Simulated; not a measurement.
**Simulated STM of Cr(100)-(2x1)-Tl surface alloy**

Wanted: filled- and empty-state images of Cr(100)-(2x1)-Tl surface alloy.

Main program and level: unnamed code; plane-wave DFT, PBE, built-in PAW, in the first sound run; inputs show where later runs differ.

### Step 1. Starting point

The cell holds 10 atoms: 9 Cr and 1 Tl. Cell: a = 5.760 Å, b = 2.880 Å, c = 23.156 Å, α = 90.0°, β = 90.0°, γ = 90.0°. Vacuum lies along c.

### Step 2. Relaxation

The structure is relaxed first, because levels and dipoles at a surface follow the positions of the outer atoms.

input.yaml reads:

```yaml
crystal:
  lattice:
    - [5.76, 0.0, 0.0]
    - [0.0, 2.88, 0.0]
    - [0.0, 0.0, 23.156]
  atoms:
    - { symbol: Cr, position: [0.0, 0.0, 0.367075488], spin: 2.0 }
    - { symbol: Cr, position: [0.5, 0.0, 0.367075488], spin: 2.0 }
    - { symbol: Cr, position: [0.25, 0.5, 0.4292623942], spin: -2.0 }
    - { symbol: Cr, position: [0.75, 0.5, 0.4292623942], spin: -2.0 }
    - { symbol: Cr, position: [0.0, 0.0, 0.4914493004], spin: 2.0 }
    - { symbol: Cr, position: [0.5, 0.0, 0.4914493004], spin: 2.0 }
    - { symbol: Cr, position: [0.25, 0.5, 0.5536362066], spin: -2.0 }
    - { symbol: Cr, position: [0.75, 0.5, 0.5536362066], spin: -2.0 }
    - { symbol: Cr, position: [0.0, 0.0, 0.6158231128], spin: 2.0 }
    - { symbol: Tl, position: [0.5, 0.0, 0.632924512] }
magnetization:
  spin_polarized: true
kpoints:
  mp_grid: { grid: [5, 10, 1] }
hamiltonian:
  xc: pbe
scf:
  occupations: { method: fermi_dirac, width: 0.1 }
  convergence: { dr2_threshold: 1.0e-08 }
efield:
  axis: 3
  dipole_correction: true
  ramp_position: 0.97
  ramp_width: 0.06
relax:
  f_tol: 0.015
  max_steps: 90
  constraints: [{ sites: [0, 1, 2, 3] }]
output:
  write_potential: true
  write_density: true
  volumetric_format: npy
```

Command:

```console
dft run input.yaml --threads 4 --pin off --max-ram 6144MiB --backend cpu --events-out ev --progress --plain --runs-dir out
```

Numbers of over 12 decimals in the logs are rounded to 6 here.

Output:

```text
Engine: dft, x86_64-unknown-linux-gnu
Pseudopotentials: kind: paw
Pseudopotential: Cr, paw, valence charge 14, recommended cutoff 420 eV (normal), Cr.paw
Pseudopotential: Tl, paw, valence charge 13, recommended cutoff 420 eV (normal), Tl.paw
Functional definition: PBE
  parameter kappa = 0.804
  parameter beta = 0.066725
  exchange = pbe_x(kappa = kappa, mu = beta*pi^2/3)
  correlation = pbe_c(beta = beta)
Crystal: 10 atoms, lattice volume = 384.130 Å³
Basis set: ecut = 420 eV, 7523 PW (Γ), exchange–correlation on 80×40×320 points (8 copies of the dense FFT grid, shifted against one another)
Bands: 95, of which v1, the nominal top of the filled ones, is band 70 counted from 1 (69 counted from 0)
Symmetry: 4 space group operations
k-points: 18 of 50
Non-local potential: Cr, projectors of the file, l = 0: 3, l = 1: 2, l = 2: 3, l = 3: 1
Non-local potential: Tl, projectors of the file, l = 0: 2, l = 1: 2, l = 2: 2, l = 3: 1
PAW form: soft (Blöchl's): semilocal exchange-correlation on the pseudo side does not see the compensation charge
PAW one-centre angular grid: Cr, 590 points (default); XC on 64 Gauss nodes
PAW one-centre angular grid: Tl, 590 points (default); XC on 64 Gauss nodes
Initial density: superposition of atomic densities (neutral atoms: chi_scale 0, normalization atom)
Starting moments: Σ|m| = 18 μB on 9 of 10 sites
Initial wavefunctions: pseudopotential atomic-orbital guess
Functional: x = pbe(κ = 0.804, μ = 0.219515), c = pbe(β = 0.066725)
SCF iter   1: F=—  HF=-41854.705213 eV  |F-HF|=—  |Δ(HF+E_count)|=         —  Δρ=5.68e-2 (↑5.32e-2 ↓5.68e-2)  dr2=5.91e1  dr2_m=7.89e-1  M=2.658 μB ∫|m|=14.118 μB  β_m=0.91  ethr=3.10e-3  p=-0.000 e·Å  D=-1.10e-6 V/Å  ΔV_dip=0.00 eV  dr2_dipole=3.48e-2  V_vac-E_F(+/−)=6.22/6.22 eV  ⟨swp⟩=10.1  Hψ=16765  notcnv=0
Mixer restart at iter 1: flushing history
efield: sawtooth ramp at fractional position 0.9700 (set: `efield.ramp_position`, or a place that a band, a saddle search or an elastic batch's reference lends), width 0.0600; the density the first Hamiltonian is built on has a dipole p = -0.000 e·Å; the dipole correction subtracts the counter field D = -1.10e-6 V/Å, which shifts the + side's vacuum level by +0.00 eV against the − side's; the planar-averaged density in the ramp window peaks in size at 4.3e-6 e/Å³
preconditioner: auto → LDOS  [metal: Δε(μ)=0.007 eV  Ē_g=6.124 eV  σ=0.100 eV  W_gap=0.02  n_scr=66 (ndim 8)  ℏωp=15.5 eV  f_vac=0.583  D(μ)=6.80/eV (n_scr^D=34)]
spin=Collinear: LDOS preconditioning applied to the charge; magnetization (m = ρ↑ − ρ↓) channel mixes plain (no charge-response kernel on spin).
SCF iter   2: F=—  HF=-41838.654193 eV  |F-HF|=—  |Δ(HF+E_count)|=    1.61e1  Δρ=2.12e-2 (↑1.62e-2 ↓2.12e-2)  dr2=8.52e0  dr2_m=2.41e-1  M=2.928 μB ∫|m|=15.335 μB  β_m=0.35  ethr=3.10e-3  p=-0.042 e·Å  D=-1.98e-2 V/Å  ΔV_dip=0.46 eV  dr2_dipole=4.82e-3  V_vac-E_F(+/−)=5.50/5.04 eV  ⟨swp⟩=3.1  Hψ=8834  notcnv=0  defer=34
density mixer auto → msr1: a metal under ldos (density of states about μ 2.11 of a free-electron gas's, 66 screened modes)
SCF iter   3: F=—  HF=-41837.198992 eV  |F-HF|=—  |Δ(HF+E_count)|=    1.46e0  Δρ=1.36e-2 (↑1.13e-2 ↓1.36e-2)  dr2=9.31e-1  dr2_m=3.53e-1  M=3.205 μB ∫|m|=15.799 μB  β_m=0.59  ethr=3.10e-3  p=-0.051 e·Å  D=-2.42e-2 V/Å  ΔV_dip=0.56 eV  dr2_dipole=4.10e-2  V_vac-E_F(+/−)=4.90/4.34 eV  ⟨swp⟩=2.7  Hψ=5814  notcnv=0  defer=10
SCF iter   4: F=—  HF=-41837.369231 eV  |F-HF|=—  |Δ(HF+E_count)|=   1.70e-1  Δρ=5.87e-3 (↑5.87e-3 ↓5.70e-3)  dr2=3.22e-2  dr2_m=1.10e-1  M=3.717 μB ∫|m|=16.261 μB  β_m=0.80  ethr=6.70e-4  p=-0.028 e·Å  D=-1.31e-2 V/Å  ΔV_dip=0.30 eV  dr2_dipole=2.37e-6  V_vac-E_F(+/−)=4.26/3.95 eV  ⟨swp⟩=3.3  Hψ=6124  notcnv=0  defer=10
SCF iter   5: F=—  HF=-41837.968599 eV  |F-HF|=—  |Δ(HF+E_count)|=         —  Δρ=1.94e-2 (↑1.94e-2 ↓1.63e-2)  dr2=1.14e-1  dr2_m=1.10e0  M=4.827 μB ∫|m|=18.978 μB  β_m=1.00  ethr=2.32e-5  p=-0.021 e·Å  D=-9.72e-3 V/Å  ΔV_dip=0.23 eV  dr2_dipole=1.45e-3  V_vac-E_F(+/−)=4.04/3.82 eV  ⟨swp⟩=3.1  Hψ=7805  notcnv=0  defer=9  κ⁻¹=8.6e-4(r=3)
SCF iter   6: F=—  HF=-41837.763734 eV  |F-HF|=—  |Δ(HF+E_count)|=   2.05e-1  Δρ=5.81e-3 (↑5.45e-3 ↓5.81e-3)  dr2=2.58e-1  dr2_m=4.65e-2  M=4.862 μB ∫|m|=19.438 μB  β_m=0.80  ethr=3.60e-5  p=-0.020 e·Å  D=-9.42e-3 V/Å  ΔV_dip=0.22 eV  dr2_dipole=7.77e-3  V_vac-E_F(+/−)=4.04/3.82 eV  ⟨swp⟩=2.7  Hψ=7617  notcnv=0  defer=12
SCF iter   7: F=—  HF=-41837.706102 eV  |F-HF|=—  |Δ(HF+E_count)|=   5.76e-2  Δρ=2.28e-3 (↑2.25e-3 ↓2.28e-3)  dr2=4.27e-2  dr2_m=1.24e-2  M=4.843 μB ∫|m|=19.059 μB  β_m=0.64  ethr=3.60e-5  p=-0.014 e·Å  D=-6.69e-3 V/Å  ΔV_dip=0.15 eV  dr2_dipole=4.52e-3  V_vac-E_F(+/−)=4.02/3.87 eV  ⟨swp⟩=2.4  Hψ=6996  notcnv=0  defer=13
SCF iter   8: F=—  HF=-41837.696545 eV  |F-HF|=—  |Δ(HF+E_count)|=   9.56e-3  Δρ=1.10e-3 (↑9.65e-4 ↓1.10e-3)  dr2=6.21e-3  dr2_m=3.07e-3  M=4.837 μB ∫|m|=19.028 μB  β_m=0.67  ethr=3.07e-5  p=-0.018 e·Å  D=-8.64e-3 V/Å  ΔV_dip=0.20 eV  dr2_dipole=4.79e-4  V_vac-E_F(+/−)=4.01/3.81 eV  ⟨swp⟩=2.0  Hψ=5774  notcnv=0  defer=16
SCF iter   9: F=—  HF=-41837.695448 eV  |F-HF|=—  |Δ(HF+E_count)|=   1.10e-3  Δρ=5.51e-4 (↑5.51e-4 ↓5.01e-4)  dr2=1.14e-3  dr2_m=7.93e-4  M=4.851 μB ∫|m|=19.043 μB  β_m=0.72  ethr=4.47e-6  p=-0.021 e·Å  D=-9.93e-3 V/Å  ΔV_dip=0.23 eV  dr2_dipole=3.98e-5  V_vac-E_F(+/−)=4.01/3.78 eV  ⟨swp⟩=3.2  Hψ=6229  notcnv=0  defer=14
SCF iter  10: F=—  HF=-41837.695260 eV  |F-HF|=—  |Δ(HF+E_count)|=   1.87e-4  Δρ=1.98e-4 (↑1.98e-4 ↓8.34e-5)  dr2=3.11e-4  dr2_m=3.57e-5  M=4.863 μB ∫|m|=19.083 μB  β_m=0.71  ethr=8.21e-7  p=-0.022 e·Å  D=-1.04e-2 V/Å  ΔV_dip=0.24 eV  dr2_dipole=6.61e-9  V_vac-E_F(+/−)=3.99/3.75 eV  ⟨swp⟩=2.6  Hψ=5457  notcnv=0  defer=14
SCF iter  11: F=—  HF=-41837.695261 eV  |F-HF|=—  |Δ(HF+E_count)|=   7.58e-7  Δρ=1.10e-4 (↑9.63e-5 ↓1.10e-4)  dr2=6.38e-5  dr2_m=2.32e-5  M=4.864 μB ∫|m|=19.088 μB  β_m=0.64  ethr=2.24e-7  p=-0.023 e·Å  D=-1.07e-2 V/Å  ΔV_dip=0.25 eV  dr2_dipole=1.42e-7  V_vac-E_F(+/−)=3.99/3.74 eV  ⟨swp⟩=2.4  Hψ=5678  notcnv=0  defer=15
SCF iter  12: F=—  HF=-41837.695259 eV  |F-HF|=—  |Δ(HF+E_count)|=   2.30e-6  Δρ=4.22e-5 (↑4.22e-5 ↓3.49e-5)  dr2=1.09e-5  dr2_m=3.47e-6  M=4.865 μB ∫|m|=19.086 μB  β_m=0.62  ethr=4.59e-8  p=-0.023 e·Å  D=-1.08e-2 V/Å  ΔV_dip=0.25 eV  dr2_dipole=1.06e-8  V_vac-E_F(+/−)=3.99/3.74 eV  ⟨swp⟩=2.6  Hψ=5560  notcnv=0  defer=15
[...]
SCF iter   2: F=—  HF=-41838.010566 eV  |F-HF|=—  |Δ(HF+E_count)|=   1.73e-4  Δρ=9.56e-5 (↑9.19e-5 ↓9.56e-5)  dr2=7.03e-5  dr2_m=5.06e-6  M=4.280 μB ∫|m|=19.472 μB  β_m=0.39  ethr=1.20e-7  p=-0.036 e·Å  D=-1.68e-2 V/Å  ΔV_dip=0.39 eV  dr2_dipole=1.69e-6  V_vac-E_F(+/−)=4.12/3.73 eV  ⟨swp⟩=2.0  Hψ=5097  notcnv=0  defer=18
density mixer auto → msr1: a metal under ldos (density of states about μ 1.85 of a free-electron gas's, 66 screened modes)
SCF iter   3: F=—  HF=-41838.010552 eV  |F-HF|=—  |Δ(HF+E_count)|=   1.37e-5  Δρ=5.36e-5 (↑5.13e-5 ↓5.36e-5)  dr2=1.08e-5  dr2_m=4.91e-6  M=4.278 μB ∫|m|=19.472 μB  β_m=0.61  ethr=5.06e-8  p=-0.036 e·Å  D=-1.68e-2 V/Å  ΔV_dip=0.39 eV  dr2_dipole=6.43e-8  V_vac-E_F(+/−)=4.12/3.73 eV  ⟨swp⟩=2.3  Hψ=4918  notcnv=0  defer=18
SCF iter   4: F=—  HF=-41838.010562 eV  |F-HF|=—  |Δ(HF+E_count)|=   1.01e-5  Δρ=1.33e-5 (↑1.33e-5 ↓1.20e-5)  dr2=2.18e-6  dr2_m=1.23e-7  M=4.279 μB ∫|m|=19.473 μB  β_m=0.65  ethr=7.80e-9  p=-0.036 e·Å  D=-1.68e-2 V/Å  ΔV_dip=0.39 eV  dr2_dipole=4.79e-8  V_vac-E_F(+/−)=4.12/3.73 eV  ⟨swp⟩=2.3  Hψ=6024  notcnv=0  defer=18
SCF iter   5: F=—  HF=-41838.010563 eV  |F-HF|=—  |Δ(HF+E_count)|=   1.06e-6  Δρ=8.60e-6 (↑7.78e-6 ↓8.60e-6)  dr2=4.93e-7  dr2_m=1.65e-7  M=4.279 μB ∫|m|=19.474 μB  β_m=0.74  ethr=1.57e-9  p=-0.036 e·Å  D=-1.68e-2 V/Å  ΔV_dip=0.39 eV  dr2_dipole=7.59e-8  V_vac-E_F(+/−)=4.12/3.73 eV  ⟨swp⟩=2.9  Hψ=6251  notcnv=0  defer=18
SCF iter   6: F=—  HF=-41838.010564 eV  |F-HF|=—  |Δ(HF+E_count)|=   5.02e-7  Δρ=3.70e-6 (↑3.70e-6 ↓3.57e-6)  dr2=2.76e-7  dr2_m=5.98e-9  M=4.279 μB ∫|m|=19.473 μB  β_m=0.60  ethr=3.55e-10  p=-0.036 e·Å  D=-1.68e-2 V/Å  ΔV_dip=0.39 eV  dr2_dipole=6.85e-8  V_vac-E_F(+/−)=4.12/3.73 eV  ⟨swp⟩=2.1  Hψ=5917  notcnv=0  defer=18
SCF iter   7: F=—  HF=-41838.010564 eV  |F-HF|=—  |Δ(HF+E_count)|=   4.74e-9  Δρ=1.74e-6 (↑1.74e-6 ↓1.74e-6)  dr2=1.13e-7  dr2_m=6.50e-9  M=4.279 μB ∫|m|=19.474 μB  β_m=0.54  ethr=1.99e-10  p=-0.036 e·Å  D=-1.68e-2 V/Å  ΔV_dip=0.39 eV  dr2_dipole=4.51e-8  V_vac-E_F(+/−)=4.12/3.73 eV  ⟨swp⟩=2.3  Hψ=4419  notcnv=0  defer=18
SCF iter   8: F=—  HF=-41838.010564 eV  |F-HF|=—  |Δ(HF+E_count)|=   1.13e-8  Δρ=8.34e-7 (↑8.34e-7 ↓6.76e-7)  dr2=8.45e-9  dr2_m=1.31e-9  M=4.279 μB ∫|m|=19.474 μB  β_m=0.54  ethr=8.16e-11  p=-0.036 e·Å  D=-1.68e-2 V/Å  ΔV_dip=0.39 eV  dr2_dipole=2.87e-9  V_vac-E_F(+/−)=4.12/3.73 eV  ⟨swp⟩=1.7  Hψ=3940  notcnv=0  defer=18
SCF iter   9: F=—  HF=-41838.010564 eV  |F-HF|=—  |Δ(HF+E_count)|=   3.94e-9  Δρ=5.14e-7 (↑5.14e-7 ↓4.71e-7)  dr2=1.87e-8  dr2_m=6.47e-11  M=4.279 μB ∫|m|=19.474 μB  β_m=0.61  ethr=6.08e-12  p=-0.036 e·Å  D=-1.68e-2 V/Å  ΔV_dip=0.39 eV  dr2_dipole=6.50e-9  V_vac-E_F(+/−)=4.12/3.73 eV  ⟨swp⟩=2.6  Hψ=5772  notcnv=0  defer=18
SCF iter  10: F=-41838.010564 eV  HF=-41838.010564 eV  |F-HF|=6.54e-9  |Δ(HF+E_count)|=  4.29e-10  Δρ=2.86e-7 (↑2.86e-7 ↓2.29e-7)  dr2=5.17e-9  dr2_m=3.01e-11  M=4.279 μB ∫|m|=19.474 μB  ethr=6.08e-12  p=-0.036 e·Å  D=-1.68e-2 V/Å  ΔV_dip=0.39 eV  dr2_dipole=1.57e-9  V_vac-E_F(+/−)=4.12/3.73 eV  ⟨swp⟩=6.3  Hψ=16650  notcnv=0
SCF 5 converged in 10 iterations: F = -41838.010564 eV  dr2 = 5.17e-9
relax step   5: F+E_penalty+E_count = -41838.01056379 eV  Δ(F+E_penalty+E_count) = -2.037e-4 eV  max|allowed force component| = 8.243e-3 eV/Å  Δτ_max = 0.0107 Å  (10 SCF iters, accepted)
NSCF: frozen V_eff on 18 k-points
the band table was solved once a step of the walk had ended and its energy, with any forces and stress, was formed, with the checks that follow a solve (15324 applications of the Hamiltonian). They found nothing against the state; the energy, forces and stress were not computed again (output.eigenvalues in the input reference)
WARN: The output density's exchange-correlation potential varies sharply where the density is thin. Do not read a vacuum level from v_tot or v_xc, or from such a field of the output density. On a cell that repeats whose density bears no net charge and no dipole along the vacuum's axis use v_es (v_loc + v_h of the components); under efield.dipole_correction with no amplitude use v_es + v_field, which holds any externa [...]
SCF converged after 10 iterations
Magnetization: 4.2788 μB (71.6394 up, 67.3606 down)
Absolute magnetization: 19.4741 μB (∫|ρ↑−ρ↓|, with the PAW one-centre terms)
Spin contamination: 4.8147 ħ² per cell (⟨S²⟩ above its minimum at these occupations)
Per-site moments (μB) at R_I (Å): [(2.629204, 1.028838), (2.659686, 1.028838), (-1.634667, 1.028838), (-1.634667, 1.028838), (1.295805, 1.019694), (1.473860, 1.026292), (-1.763126, 1.009622), (-1.763126, 1.009622), (2.323276, 1.009622), (-0.032797, 1.188)]
Free energy (F): -41838.010564 eV
Harris-Foulkes:  -41838.010564 eV  (|F-HF|=6.54e-9)
Internal energy: -41837.768769 eV  (E = F + TS)
E sigma→0 (E₀):  -41837.889666 eV
Entropy (-TS):   -0.241795 eV (-24.179 meV/atom)
Fermi energy:    3.584418 eV
Dipole field:    D = -0.016876 V/Å  (p = -0.035825 e·Å, saw-weighted, corrected)
Work function:   Φ+ = 4.1246 eV   Φ− = 3.7338 eV
Levels:          The Fermi level and band energies are counted from a zero that moves with the ramp; work functions are not
--- Per-component energies (eV) ---
  E_band       = -3332.096510
  E_kinetic    = 3416.921528
  E_local      = -198213.858364  (includes V_loc(G=0)·N_el)
  E_nonlocal   = 1046.229441
  E_hartree    = 97304.769455
  E_xc         = -1481.362544
  E_vxc        = -1736.877027  (∫ρ·V_xc dr)
  E_paw        = -20936.355290  (= ΣΔE_a)
  E_vpaw       = -2453.735997  (= ΣTr[D̂ρ^β])
  E_aug_tail   = 0.003409  (compensation charges beyond the density's cutoff)
  E_efield     = 0.000302  (sawtooth field / dipole correction)
  E_vefield    = -0.319415  (∫n·V_field dr)
  E_ewald      = 77025.883293
  E_smearing   = -0.241795  (= −TS)
  E_closure    = -0.000000  (closes the sum)
  Σ components = -41838.010564   (vs F -41838.010564, Δ=0.00e0)
--- Forces (eV/Å), atoms counted from 1 ---
  atom   1  Cr     0.00000000     0.00000000     0.47801656
  atom   2  Cr     0.00000000     0.00000000     0.39194258
  atom   3  Cr     0.01345794     0.00000000    -0.43160312
  atom   4  Cr    -0.01345794     0.00000000    -0.43160312
  atom   5  Cr     0.00000000     0.00000000    -0.00824284
  atom   6  Cr     0.00000000     0.00000000    -0.00687215
  atom   7  Cr     0.00074675     0.00000000     0.00272428
  atom   8  Cr    -0.00074675     0.00000000     0.00272428
  atom   9  Cr     0.00000000     0.00000000     0.00257093
  atom  10  Tl     0.00000000     0.00000000     0.00039342
  max |Σ_I F_I| component: 5.08e-5 eV/Å
--- Band table (eV; the first three rows and the last of 36) ---
  k-point 0 ↑: bands = [... 66 lower, 2.7648, 2.8493, 3.1032, 3.1146, 3.2994, 3.4882, 3.5133, 3.5429, ... 21 higher]
  k-point 1 ↑: bands = [... 66 lower, 2.8635, 2.9972, 3.0634, 3.0816, 3.1327, 3.3366, 3.5803, 3.6320, ... 21 higher]
  k-point 2 ↑: bands = [... 66 lower, 2.8517, 2.8825, 3.0213, 3.0844, 3.1739, 3.4396, 3.6660, 3.8123, ... 21 higher]
  k-point 17 ↓: bands = [... 66 lower, 3.1641, 3.8502, 4.2147, 4.6332, 4.6585, 4.6714, 4.7097, 4.7513, ... 21 higher]
--- Relaxed structure (5 steps of the walk, 5 accepted, 0 SCFs on fresh bases) ---
  F+E_penalty+E_count = -41838.01056379 eV   max|allowed force component| = 8.243e-3 eV/Å
  atoms:
    - { symbol: Cr, position: [0.0, 0.0, 0.367075] }
    - { symbol: Cr, position: [0.500000, 0.0, 0.367075] }
    - { symbol: Cr, position: [0.250000, 0.500000, 0.429262] }
    - { symbol: Cr, position: [0.75, 0.500000, 0.429262] }
    - { symbol: Cr, position: [0.0, 0.0, 0.492418] }
    - { symbol: Cr, position: [0.500000, 0.0, 0.493316] }
    - { symbol: Cr, position: [0.245834, 0.500000, 0.553978] }
    - { symbol: Cr, position: [0.754166, 0.500000, 0.553978] }
    - { symbol: Cr, position: [0.0, 0.0, 0.613692] }
    - { symbol: Tl, position: [0.500000, 0.0, 0.652326] }
```

Wall time 2.2 min (4 threads of AMD EPYC 9R14 (Zen 4), shared host); peak memory 1.8 GiB; 8.4 min of CPU time.

Step by step:

| step | energy less that of the first step (eV) | largest force component (eV/Å) |
| --- | --- | --- |
| 1 | 0.0000 | 1.5085 |
| 2 | -0.2501 | 0.4878 |
| 3 | -0.3117 | 0.1024 |
| 4 | -0.3151 | 0.0223 |
| 5 | -0.3153 | 0.0082 |

The run keeps the 4 symmetry operations that it works with, so distortions that break them were not tested.

The atoms that moved most (Å):

| atom | dx | dy | dz | length |
| --- | --- | --- | --- | --- |
| Tl10 | 0.000 | 0.000 | 0.449 | 0.449 |
| Cr9 | 0.000 | 0.000 | -0.049 | 0.049 |
| Cr6 | 0.000 | 0.000 | 0.043 | 0.043 |
| Cr7 | -0.024 | 0.000 | 0.008 | 0.025 |
| Cr8 | 0.024 | 0.000 | 0.008 | 0.025 |
| Cr5 | 0.000 | 0.000 | 0.022 | 0.022 |

Numbers from this step:

| Quantity | Value |
| --- | --- |
| energy at zero smearing | -41837.8897 eV |
| total moment | 4.279 μB |
| work function, upper face | 4.125 eV |
| work function, lower face | 3.734 eV |
| dipole along the normal | -0.03582 e·Å |
| step between the vacuum levels | 0.3908 eV |

Site moment by atom:

| atom | site moment (μB) |
| --- | --- |
| Cr1 | 2.63 |
| Cr2 | 2.66 |
| Cr3 | -1.63 |
| Cr4 | -1.63 |
| Cr5 | 1.30 |
| Cr6 | 1.47 |
| Cr7 | -1.76 |
| Cr8 | -1.76 |
| Cr9 | 2.32 |
| Tl10 | -0.03 |

The relaxation took 5 steps and lowered the energy by 0.32 eV; the largest force on the free atoms ends at 0.0082 eV/Å.

The work function of the upper face is 4.12 eV.

[end of part 1 of 3]

[Logs are printed without paths, hosts, clocks, repeated set-up lines and the standing remarks that a program may print on its own settings, such as how far it seeks lower states.]

[Hosts, paths, dates, database ids (printed as entryN), source tags and the programs' standing remarks are cut or masked in the printed files.]
